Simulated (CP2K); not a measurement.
**Near-edge X-ray absorption of vinylene carbonate by TDDFT**

Aim: the absorption lines of gas-phase vinylene carbonate (C K edge), atom by atom, and how they depend on functional, basis and the core-level correction.

Method: linear-response TDDFT with core-valence separation, all-electron GAPW, in CP2K 2026.2.

### Step 1. The structure

Bond lengths: O1–C2 1.225 Å, C2–O3 1.392 Å, O3–C4 1.366 Å, C4–C5 1.308 Å, C2–O6 1.392 Å, C5–O6 1.366 Å, C4–H7 1.074 Å, C5–H8 1.074 Å. Angles: O1–C2–O3 122.9°, O1–C2–O6 122.9°, O3–C2–O6 114.2°, C2–O3–C4 100.8°, O3–C4–C5 112.1°, O3–C4–H7 117.2°, C5–C4–H7 130.7°, C4–C5–O6 112.1°, C4–C5–H8 130.7°, O6–C5–H8 117.2°, C2–O6–C5 100.8°.

### Step 2. Relaxing the start structure

The start structure is a rough guess, built from the bonding pattern.

Contents of run.inp:

```
&GLOBAL
  PROJECT mol
  RUN_TYPE GEO_OPT
  PRINT_LEVEL LOW
  PREFERRED_DIAG_LIBRARY SCALAPACK
&END GLOBAL
&MOTION
  &GEO_OPT
    OPTIMIZER BFGS
    MAX_ITER 60
    MAX_FORCE 6.0E-4
    MAX_DR 6.0E-3
    RMS_DR 3.0E-3
  &END GEO_OPT
&END MOTION
&FORCE_EVAL
  &DFT
    BASIS_SET_FILE_NAME BASIS_MOLOPT_UZH
    POTENTIAL_FILE_NAME POTENTIAL_UZH
    CHARGE 0
    &MGRID
      CUTOFF 320
      REL_CUTOFF 40
    &END MGRID
    &SCF
      EPS_SCF 1.0E-6
      MAX_SCF 60
    &END SCF
    &XC
      &XC_FUNCTIONAL PBE
      &END XC_FUNCTIONAL
    &END XC
  &END DFT
  &SUBSYS
    &CELL
      ABC 12 12 12
      PERIODIC XYZ
    &END CELL
    &TOPOLOGY
      &CENTER_COORDINATES
      &END CENTER_COORDINATES
    &END TOPOLOGY
    &COORD
      O     2.439000   -0.011700    0.419400
      C     1.232000   -0.005900    0.211900
      O     0.545600    1.122900   -0.225200
      C    -0.727100    0.633600   -0.303600
      C    -0.792700   -0.626300    0.042300
      O     0.428500   -1.127600    0.392700
      H    -1.494800    1.312200   -0.627000
      H    -1.630500   -1.297200    0.089500
    &END COORD
    &KIND O
      BASIS_SET TZV2P-MOLOPT-PBE-GTH-q6
      POTENTIAL GTH-PBE-q6
    &END KIND
    &KIND C
      BASIS_SET TZV2P-MOLOPT-PBE-GTH-q4
      POTENTIAL GTH-PBE-q4
    &END KIND
    &KIND H
      BASIS_SET TZV2P-MOLOPT-PBE-GTH-q1
      POTENTIAL GTH-PBE-q1
    &END KIND
  &END SUBSYS
&END FORCE_EVAL
```

Launch:

```sh
> OMP_NUM_THREADS=2 cp2k.psmp -i run.inp -o run.out
```

Numbers of over 12 decimals in the logs are rounded to 6 here.

What it wrote:

```text
 [... set-up and first SCF ...]
    17 DIIS/Diag.  0.19E-05    0.9     0.00000079       -66.2847366097 -1.63E-12
  *** SCF run converged in    17 steps ***
  Electronic density on regular grids:        -31.9999999894        0.0000000106
  Core density on regular grids:               31.9999999985       -0.0000000015
  Total charge density on r-space grids:        0.0000000091
  Total charge density g-space grids:           0.0000000091
  Overlap energy of the core charge distribution:               2.87446e-06
[...]
Total charge density on r-space grids:        0.0000000971
  Total charge density g-space grids:           0.0000000971
  Overlap energy of the core charge distribution:               2.22549e-06
  Self energy of the core charge distribution:               -167.432759
  Core Hamiltonian energy:                                     48.962915
  Hartree energy:                                              68.558122
  Exchange-correlation energy:                                -16.384485
  Total energy:                                               -66.296205
 ENERGY| Total FORCE_EVAL ( QS ) energy [hartree]            -66.296205
```

Run time: 3.8 min. Hardware: 2 threads of Arm Neoverse V2, shared host; peak memory 0.99 GiB; 6.3 min of CPU time.

The optimisation converged. Bond lengths (Å): O1–C2 1.202, C2–O3 1.389, C2–O6 1.386, O3–C4 1.392, C4–C5 1.336, C5–O6 1.393, C–H 1.082.

### Step 3. C K edge, PBEh(45%), aug-cc-pVDZ

One atom of each bonding pattern is excited: C2 (bonded to 3 O) and C4 (bonded to C, O and H), counted 2 times.

Contents of run.inp:

```
&GLOBAL
  PROJECT mol
  RUN_TYPE ENERGY
  PRINT_LEVEL LOW
  PREFERRED_DIAG_LIBRARY SCALAPACK
&END GLOBAL
&FORCE_EVAL
  &DFT
    BASIS_SET_FILE_NAME EMSL_BASIS_SETS
    POTENTIAL_FILE_NAME POTENTIAL
    AUTO_BASIS RI_XAS MEDIUM
    CHARGE 0
    &MGRID
      CUTOFF 300
      REL_CUTOFF 50
      NGRIDS 5
    &END MGRID
    &QS
      METHOD GAPW
    &END QS
    &POISSON
      PERIODIC NONE
      PSOLVER WAVELET
    &END POISSON
    &SCF
      SCF_GUESS ATOMIC
      EPS_SCF 1.0E-07
      MAX_SCF 60
    &END SCF
    &XC
      &XC_FUNCTIONAL
        &HYB_GGA_XC_PBEH
          _BETA 0.45
        &END HYB_GGA_XC_PBEH
      &END XC_FUNCTIONAL
      &HF
        FRACTION 0.45
        &MEMORY
          MAX_MEMORY 3600
        &END MEMORY
      &END HF
    &END XC
    &XAS_TDP
      &DONOR_STATES
        DEFINE_EXCITED BY_INDEX
        ATOM_LIST 2 4
        STATE_TYPES 1s 1s
        N_SEARCH 6
        LOCALIZE
      &END DONOR_STATES
      TAMM_DANCOFF T
      N_EXCITED 30
      GRID C 150 200
      &KERNEL
        RI_REGION 3
        &XC_FUNCTIONAL
          &HYB_GGA_XC_PBEH
            _BETA 0.45
          &END HYB_GGA_XC_PBEH
        &END XC_FUNCTIONAL
        &EXACT_EXCHANGE
          FRACTION 0.45
        &END EXACT_EXCHANGE
      &END KERNEL
    &END XAS_TDP
    &LOCALIZE
    &END LOCALIZE
  &END DFT
  &SUBSYS
    &CELL
      ABC 13 13 13
      PERIODIC NONE
    &END CELL
    &TOPOLOGY
      &CENTER_COORDINATES
      &END CENTER_COORDINATES
    &END TOPOLOGY
    &COORD
      O     2.490224    0.003811    0.390245
      C     1.302421    0.003461    0.205797
      O     0.538478    1.076288   -0.233965
      C    -0.780176    0.639155   -0.314941
      C    -0.836421   -0.642600    0.059080
      O     0.446210   -1.071069    0.391785
      H    -1.521857    1.353205   -0.646258
      H    -1.638879   -1.362250    0.148256
    &END COORD
    &KIND O
      BASIS_SET aug-cc-pVDZ
      POTENTIAL ALL
    &END KIND
    &KIND C
      BASIS_SET aug-cc-pVDZ
      POTENTIAL ALL
    &END KIND
    &KIND H
      BASIS_SET aug-cc-pVDZ
      POTENTIAL ALL
    &END KIND
  &END SUBSYS
&END FORCE_EVAL
```

What it wrote:

```text
[banner, memory and clock lines left out]
 [... set-up lines ...]
 [... banner ...]
 TOTAL NUMBERS AND MAXIMUM NUMBERS
  Total number of            - Atomic kinds:                                   3
                             - Atoms:                                          8
                             - Shell sets:                                    58
                             - Shells:                                        64
                             - Primitive Cartesian functions:                116
                             - Cartesian basis functions:                    168
                             - Spherical basis functions:                    156
  Maximum angular momentum of the orbital basis functions:                     2
 SCF PARAMETERS         Density guess:                                    ATOMIC
                        max_scf:                                              60
                        max_scf_history:                                       0
                        max_diis:                                              4
                        eps_scf:                                        1.00E-07
                        eps_scf_history:                                0.00E+00
                        eps_diis:                                       1.00E-01
                        eps_eigval:                                     1.00E-05
                        level_shift [a.u.]:                             0.000000
                        Mixing method:                           DIRECT_P_MIXING
                        No outer SCF
 Extrapolation method: initial_guess
 Number of electrons:                                                         44
 Number of occupied orbitals:                                                 22
 Number of molecular orbitals:                                                22
 Number of orbital functions:                                                156
 Number of independent orbital functions:                                    156
 SCF WAVEFUNCTION OPTIMIZATION
  Step     Update method      Time    Convergence         Total energy    Change
     1 P_Mix/Diag. 0.40E+00    8.1     0.40118576      -342.4779923325 -3.42E+02
     2 P_Mix/Diag. 0.40E+00    2.3     0.22288864      -341.6434056922  8.35E-01
     3 P_Mix/Diag. 0.40E+00    2.3     0.13753934      -341.2585974104  3.85E-01
     4 P_Mix/Diag. 0.40E+00    2.2     0.09183538      -341.0714666596  1.87E-01
     5 DIIS/Diag.  0.84E-02    2.3     0.07115699      -340.9754532767  9.60E-02
     6 DIIS/Diag.  0.37E-02    2.3     0.00038406      -340.8555819687  1.20E-01
     7 DIIS/Diag.  0.35E-02    2.2     0.00192059      -340.8555872016 -5.23E-06
     8 DIIS/Diag.  0.47E-02    2.3     0.00807898      -340.8555424490  4.48E-05
     9 DIIS/Diag.  0.89E-03    2.3     0.00043056      -340.8556401771 -9.77E-05
    10 DIIS/Diag.  0.48E-03    2.3     0.00025788      -340.8556405973 -4.20E-07
    11 DIIS/Diag.  0.19E-03    2.2     0.00006692      -340.8556406861 -8.88E-08
    12 DIIS/Diag.  0.73E-04    2.3     0.00004100      -340.8556407008 -1.47E-08
    13 DIIS/Diag.  0.32E-04    2.2     0.00001644      -340.8556407059 -5.04E-09
    14 DIIS/Diag.  0.16E-04    2.3     0.00000713      -340.8556407063 -4.63E-10
    15 DIIS/Diag.  0.72E-05    2.2     0.00000284      -340.8556407066 -2.25E-10
    16 DIIS/Diag.  0.36E-05    2.2     0.00000178      -340.8556407066 -3.59E-11
    17 DIIS/Diag.  0.19E-05    2.2     0.00000093      -340.8556407066 -6.93E-12
    18 DIIS/Diag.  0.12E-05    2.3     0.00000051      -340.8556407066 -9.09E-13
    19 DIIS/Diag.  0.17E-06    2.2     0.00000011      -340.8556407066 -3.98E-13
    20 DIIS/Diag.  0.15E-06    2.3     0.00000005      -340.8556407066 -1.14E-13
  *** SCF run converged in    20 steps ***
  Electronic density on regular grids:        -32.8920114532       11.1079885468
  Core density on regular grids:               44.0000000000        0.0000000000
  Hard and soft densities (Lebedev):         -201.7327550158     -190.6247658343
  Total Rho_soft + Rho1_hard - Rho1_soft      -44.0000006347
  Total charge density (r-space):              -0.0000006347
  Total Rho_soft + Rho0_soft (g-space):        -0.0000007173
  Overlap energy of the core charge distribution:               8.93273e-06
  Self energy of the core charge distribution:               -308.889548
  Core Hamiltonian energy:                                    -40.698835
  Hartree energy:                                             100.254416
  Exchange-correlation energy:                                -10.006735
  Hartree-Fock Exchange energy:                               -18.389006
  GAPW| Exc from hard and soft atomic rho1:                   -13.962612
  GAPW| local Eh = 1 center integrals:                        -49.163329
  Total energy:                                              -340.855641
  !===========================================================================!
  !                              XAS TDP                                      !
  !    Starting TDDFPT driven X-rays absorption spectroscopy calculations     !
  !===========================================================================!
  # Create and initialize the XAS_TDP environment
 LOCALIZE| The spread relative to a set of orbitals is computed
 LOCALIZE| Orbitals to be localized: Those with index between          1 and        6
 LOCALIZE| Spread defined by the Berry phase operator
 LOCALIZE| Optimal unitary transformation generated by Jacobi algorithm
  XAS_TDP| Reference calculation: Restricted Closed-Shell Kohn-Sham
  XAS_TDP| Tamm-Dancoff Approximation (TDA): On
  XAS_TDP| Transition Dipole Representation: VELOCITY
  XAS_TDP| EPS_PGF_XAS: 1.0E-05 (= EPS_PGF_ORB)
  XAS_TDP| EPS_FILTER: 1.0E-10
  XAS_TDP| Radial Grid(s) Info: Kind,  na,  nr
                                   C, 150, 200
  XAS_TDP| RI Region's Radius:  3.00 Ang
  XAS_TDP| XC Kernel Functional(s) used for the kernel:
 [... set-up lines ...]
  XAS_TDP| Exact Exchange Kernel: Yes
  EXACT_EXCHANGE| Scale: 0.450
  EXACT_EXCHANGE| Potential : Coulomb
  EXACT_EXCHANGE| EPS_SCREENING: 1.0E-08
  XAS_TDP| Overlap matrix occupation:  1.00
  # Localizing core orbitals for better identification
    Spread Functional     sum_in -w_i ln(|z_in|^2)    sum_in w_i(1-|z_in|^2)
                          sum_in w_i(1-|z_in|^2)/n
    Initial Spread (Berry) :                 4.9402407875        4.7694127969
                                             0.7949021328
    Localization by iterative Jacobi rotation
    Localization  for spin   1 converged in      2 iterations
    Spread Functional     sum_in -w_i ln(|z_in|^2)    sum_in w_i(1-|z_in|^2)
                          sum_in w_i(1-|z_in|^2)/n
    Total Spread (Berry) :                   0.4556697157        0.4552596921
                                             0.0758766154
  # Diagonalize localized MOs wrt the KS matrix in the subspace of each excited
    atom for better donor state identification.
  # Assign the relevant subset of the    6  lowest energy MOs to excited atoms
                    Associated    Associated        Distance to   MO spread (Ang^2)
  Spin  MO index    atom index     atom kind    MO center (Ang)   -w_i ln(|z_ij|^2)
     1         4             2             C          4.168E-05           2.754E-02
     1         5             4             C          1.251E-04           2.756E-02
  # Integrating the xc kernel on the atomic grids ...
      Excited atom, natoms in RI_REGION:
                 2                    6
                 4                    7
  # Computing the RI 3-center Coulomb integrals ...
  # Computing the RI 3-center Exchange integrals for batch    1(/   1) of 2 atoms of kind: C
  # Start of calculations for donor state of type 1s for atom   2 of kind C
    The following localized MO(s) have been associated with the donor state(s)
    based on the overlap with the components of a minimal STO basis:
                                             Spin   MO index     overlap(sum)
                                                1          4          1.00359
    The next best overlap for spin 1 is 0.00000 for MO with index    1
    Mulliken population analysis retricted to the associated MO(s) yields:
                                                  Spin  MO index     charge
                                                     1         4      1.005
    Calculations done:
    First singlet XAS excitation energy (eV):                285.288927
  # Start of calculations for donor state of type 1s for atom   4 of kind C
    The following localized MO(s) have been associated with the donor state(s)
    based on the overlap with the components of a minimal STO basis:
                                             Spin   MO index     overlap(sum)
                                                1          5          0.99113
    The next best overlap for spin 1 is 0.00000 for MO with index    1
    Mulliken population analysis retricted to the associated MO(s) yields:
                                                  Spin  MO index     charge
                                                     1         5      0.991
    Calculations done:
    First singlet XAS excitation energy (eV):                283.013338
  !===========================================================================!
  !     End of TDDFPT driven X-rays absorption spectroscopy calculations      !
  !===========================================================================!
 ENERGY| Total FORCE_EVAL ( QS ) energy [hartree]           -340.855641
```

Run time: 62 s. Hardware: 2 threads; peak memory 1.6 GiB; 1.7 min of CPU time.

156 basis functions. The leading line of an atom is its first one with 35 % of the strongest within 2.5 eV of its lowest line over the strength cut. The first lines with a strength over 0.0015, states within 0.01 eV together:

```csv
atom,energy (eV),states,"strength, one atom"
C2 (bonded to 3 O),285.29,1,0.0818
,289.19,1,0.0046
,290.85,1,0.0018
,291.15,1,0.0737
,291.42,1,0.0068
,291.75,1,0.0069
,291.91,1,0.0069
"C4 (bonded to C, O and H), 2 alike",283.01,1,0.0553
,285.74,1,0.0307
,286.27,1,0.0092
,287.27,1,0.0030
,287.73,1,0.0063
,287.78,1,0.0041
,288.60,1,0.0140
```

On this uncorrected scale the thresholds (GW2X ionisation energy less its shift, from the run below) lie at C2 291.6 and C4 288.5 eV; lines above them are discretised continuum.

Broadened with Gaussians of full width 0.5 eV, alike atoms added (oscillator strength per eV; rows of zeros left out):

```csv
E (eV),sum,C2,C4
282.50,0.011,0.000,0.011
282.75,0.097,0.000,0.097
283.00,0.206,0.000,0.206
283.25,0.112,0.000,0.112
283.50,0.015,0.000,0.015
283.75,0.001,0.000,0.001
284.75,0.006,0.006,0.000
285.00,0.061,0.061,0.000
285.25,0.159,0.150,0.008
285.50,0.154,0.094,0.061
285.75,0.131,0.015,0.116
286.00,0.071,0.001,0.070
286.25,0.041,0.000,0.041
286.50,0.020,0.000,0.020
286.75,0.003,0.000,0.003
287.00,0.005,0.000,0.005
287.25,0.014,0.000,0.014
287.50,0.027,0.000,0.027
287.75,0.040,0.000,0.040
288.00,0.020,0.000,0.020
288.25,0.016,0.000,0.016
288.50,0.051,0.000,0.051
288.75,0.060,0.001,0.059
289.00,0.042,0.006,0.036
289.25,0.037,0.008,0.029
289.50,0.023,0.003,0.020
289.75,0.013,0.000,0.013
290.00,0.008,0.001,0.008
290.25,0.006,0.002,0.004
290.50,0.009,0.004,0.005
290.75,0.038,0.028,0.010
291.00,0.136,0.114,0.022
291.25,0.167,0.136,0.031
291.50,0.098,0.056,0.041
291.75,0.051,0.030,0.021
292.00,0.029,0.025,0.005
292.25,0.022,0.014,0.008
292.50,0.019,0.005,0.015
292.75,0.016,0.003,0.014
293.00,0.026,0.002,0.024
293.25,0.037,0.006,0.031
293.50,0.055,0.019,0.036
293.75,0.050,0.017,0.032
294.00,0.014,0.004,0.009
294.25,0.002,0.001,0.001
294.50,0.005,0.004,0.001
```

### Step 4. GW2X correction, C K edge

Changed: GW2X switched on. The orbitals of the earlier run with this functional and basis are copied in, so most of the SCF is skipped.

run.inp, as its differences from that of step 3:

```diff
@@ -25,3 +25,3 @@
     &SCF
-      SCF_GUESS ATOMIC
+      SCF_GUESS RESTART
       EPS_SCF 1.0E-07
@@ -64,2 +64,4 @@
       &END KERNEL
+      &GW2X
+      &END GW2X
     &END XAS_TDP
```

What it wrote:

```text
 [... SCF ...]
 Total energy:                                              -340.855641
 [...]
  # Start of calculations for donor state of type 1s for atom   2 of kind C
    The following localized MO(s) have been associated with the donor state(s)
    based on the overlap with the components of a minimal STO basis:
                                             Spin   MO index     overlap(sum)
                                                1          4          1.00359
    The next best overlap for spin 1 is 0.00000 for MO with index    1
    Mulliken population analysis retricted to the associated MO(s) yields:
                                                  Spin  MO index     charge
                                                     1         4      1.005
    - GW2X correction for donor MO with spin  1 and MO index    4:
                             iteration                convergence (eV)
                                     1                       11.244146
                                     2                        1.168775
                                     3                        0.006261
      Final GW2X shift for this donor MO (eV):   6.660934
    Calculations done:
    First singlet XAS excitation energy (eV):                291.949861
    Ionization potentials for XPS (GW2X):                    298.242425
  # Start of calculations for donor state of type 1s for atom   4 of kind C
    The following localized MO(s) have been associated with the donor state(s)
    based on the overlap with the components of a minimal STO basis:
                                             Spin   MO index     overlap(sum)
                                                1          5          0.99113
    The next best overlap for spin 1 is 0.00000 for MO with index    1
    Mulliken population analysis retricted to the associated MO(s) yields:
                                                  Spin  MO index     charge
                                                     1         5      0.991
    - GW2X correction for donor MO with spin  1 and MO index    5:
                             iteration                convergence (eV)
                                     1                       11.160999
                                     2                        1.790000
                                     3                        0.019070
                                     4                        0.000002
      Final GW2X shift for this donor MO (eV):   6.128304
    Calculations done:
    First singlet XAS excitation energy (eV):                289.141642
    Ionization potentials for XPS (GW2X):                    294.671357
  !===========================================================================!
  !     End of TDDFPT driven X-rays absorption spectroscopy calculations      !
  !===========================================================================!
 ENERGY| Total FORCE_EVAL ( QS ) energy [hartree]           -339.361745
```

Elapsed: 20 s, on 2 threads; peak memory 1.6 GiB; 35 s of CPU time.

The closing ENERGY line (-339.362 Ha) differs from the SCF total energy (-340.856 Ha); it is printed after the GW2X step and isn't used here.

Against PBEh(45%) in aug-cc-pVDZ, the leading lines move by +6.66 eV (C2, to 291.95) and +6.13 eV (C4, to 289.14).

```csv
atom,GW2X shift (eV),core ionisation energy (eV),leading line (eV),term value (eV)
C2,6.66,298.24,291.95,6.29
C4,6.13,294.67,289.14,5.53
```

(Continued in part 2 of 2.)

[Banner, clock and machine lines of the logs are left out without a mark of their own.]

[Logs are printed without paths, hosts, clocks, repeated set-up lines and the standing remarks that a program may print on its own settings, such as how far it seeks lower states.]

[Hosts, paths, dates, database ids (printed as entryN), source tags and the programs' standing remarks are cut or masked in the printed files.]
